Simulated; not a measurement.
Zn5CdTe6 (zincblende [001] superlattice), computed twice by G0W0.

The cell holds 12 atoms: 1 Cd, 6 Te and 5 Zn. Cell: a = 4.334 Å, b = 4.335 Å, c = 18.452 Å, α = 90.0°, β = 90.0°, γ = 90.0°. It derives from CdTe. Regions: CdTe, 2 atoms (1 Cd and 1 Te); ZnTe, 10 atoms (5 Zn and 5 Te). The structure's axis is c.

```xyz
12
Lattice="4.3342 0.0000 0.0000 0.0000 4.3352 0.0000 0.0000 0.0000 18.4524" Properties=species:S:1:pos:R:3 pbc="T T T"
Cd    0.0000    0.0000    0.8981
Te    2.1671    0.0000    2.6445
Zn    2.1671    2.1676    4.1325
Te    0.0000    2.1676    5.6320
Zn    0.0000    0.0000    7.1303
Te    2.1671    0.0000    8.6284
Zn    2.1671    2.1676   10.1259
Te    0.0000    2.1676   11.6237
Zn    0.0000    0.0000   13.1210
Te    2.1671    0.0000   14.6189
Zn    2.1671    2.1676   16.1174
Te    0.0000    2.1676   17.6052
```

The structure was relaxed with PBEsol. The runs that relaxed it are not among those shown. Spin-orbit coupling is left out unless a run names it.

The first (start PBEsol, 4×4×2 mesh, 1446 empty bands, screening to 150 eV, PAW set soft_1 files; 1 × NVIDIA H100 80GB HBM3 (shared by 6 runs) with 2 threads of AMD EPYC 7R13 (Zen 3), shared host) gave, on its mesh: starting gap 1.06 eV, G0W0 gap 2.02 eV, RPA ε∞ (mean) 11.96, 7.5 min.

Question: The second changes empty bands from 1446 to 365 and screening cutoff (eV) from 150.0 to 60. What does it give?

It gave: starting gap 1.06 eV, G0W0 gap 2.10 eV, RPA ε∞ (mean) 11.94, 2.1 min. The G0W0 gap moves by +0.07 eV, +0.00 eV from the start and +0.07 eV from the correction. Σc changes by +0.35 eV at the valence top and +0.42 eV at the conduction bottom, and Σx − Vxc between them by +0.00 eV.

Limits: not at the basis limit; no spin-orbit coupling.

[Paths, hosts, dates, memory and timing lines, banners, echoed tables and standing remarks are left out of the program output.]

[Logs are printed without paths, hosts, clocks, repeated set-up lines and the standing remarks that a program may print on its own settings, such as how far it seeks lower states.]

[Runs of the session that timed out or met a known fault of the program may be left out.]

[Cells called generated may have been cut or substituted from an entry of the Crystallography Open Database or the Materials Project.]

[Hosts, paths, dates, database ids (printed as entryN), source tags and the programs' standing remarks are cut or masked in the printed files.]
